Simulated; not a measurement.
Computed results, one entry a study.

### YSCl, from a guessed structure to a relaxed one

It takes space group R-3m (No. 166, trigonal). Conventional cell: a = 4.393 Å, b = 4.393 Å, c = 29.832 Å, α = 90.00°, β = 90.00°, γ = 120.00°. Nearest to Y lie 4 S at 2.67 to 2.83 Å and 3 Cl at 2.96 Å. Nearest to Cl lie 3 Y at 2.96 Å. Nearest to S lie 4 Y at 2.67 to 2.83 Å. Farther neighbours and most contacts between anions are not listed.

```xyz
6
Lattice="2.1965 1.2681 9.9439 -2.1965 1.2681 9.9439 0.0000 -2.5363 9.9439" Properties=species:S:1:pos:R:3 pbc="T T T"
Y     0.0000    0.0000   23.0364
Y     0.0000    0.0000    6.7953
Cl    0.0000    0.0000   18.2613
Cl    0.0000    0.0000   11.5704
S     0.0000    0.0000   25.8614
S     0.0000    0.0000    3.9703
```

```
method               : DFT, PBE, plane-wave PAW, files of the set soft_1, scalar-relativistic, no spin, cell and ions relaxed at zero pressure; PAW set soft_1 (and 1 further level or step)
program              : unnamed code
settings of one run  : cutoff 420 eV, 7×7×7 k-mesh, Fermi-Dirac occupations, smearing width 0.05 eV, PAW set soft 1
cost                 : 2 runs, 2 min in all on 4 threads of Arm Neoverse N1, shared host (the runs of this entry)
space group, relaxed : R-3m
conventional cell    : a = 4.393, b = 4.393, c = 29.832 Å; α = 90.0°, β = 90.0°, γ = 120.0°
volume per atom      : 27.70 Å³ (guess 23.61)
```

YSCl relaxes to R-3m with a = 4.393, b = 4.393 and c = 29.832 Å. The guessed volume was 15 % too small.

[Logs are printed without paths, hosts, clocks, repeated set-up lines and the standing remarks that a program may print on its own settings, such as how far it seeks lower states.]

[Hosts, paths, dates, database ids (printed as entryN), source tags and the programs' standing remarks are cut or masked in the printed files.]
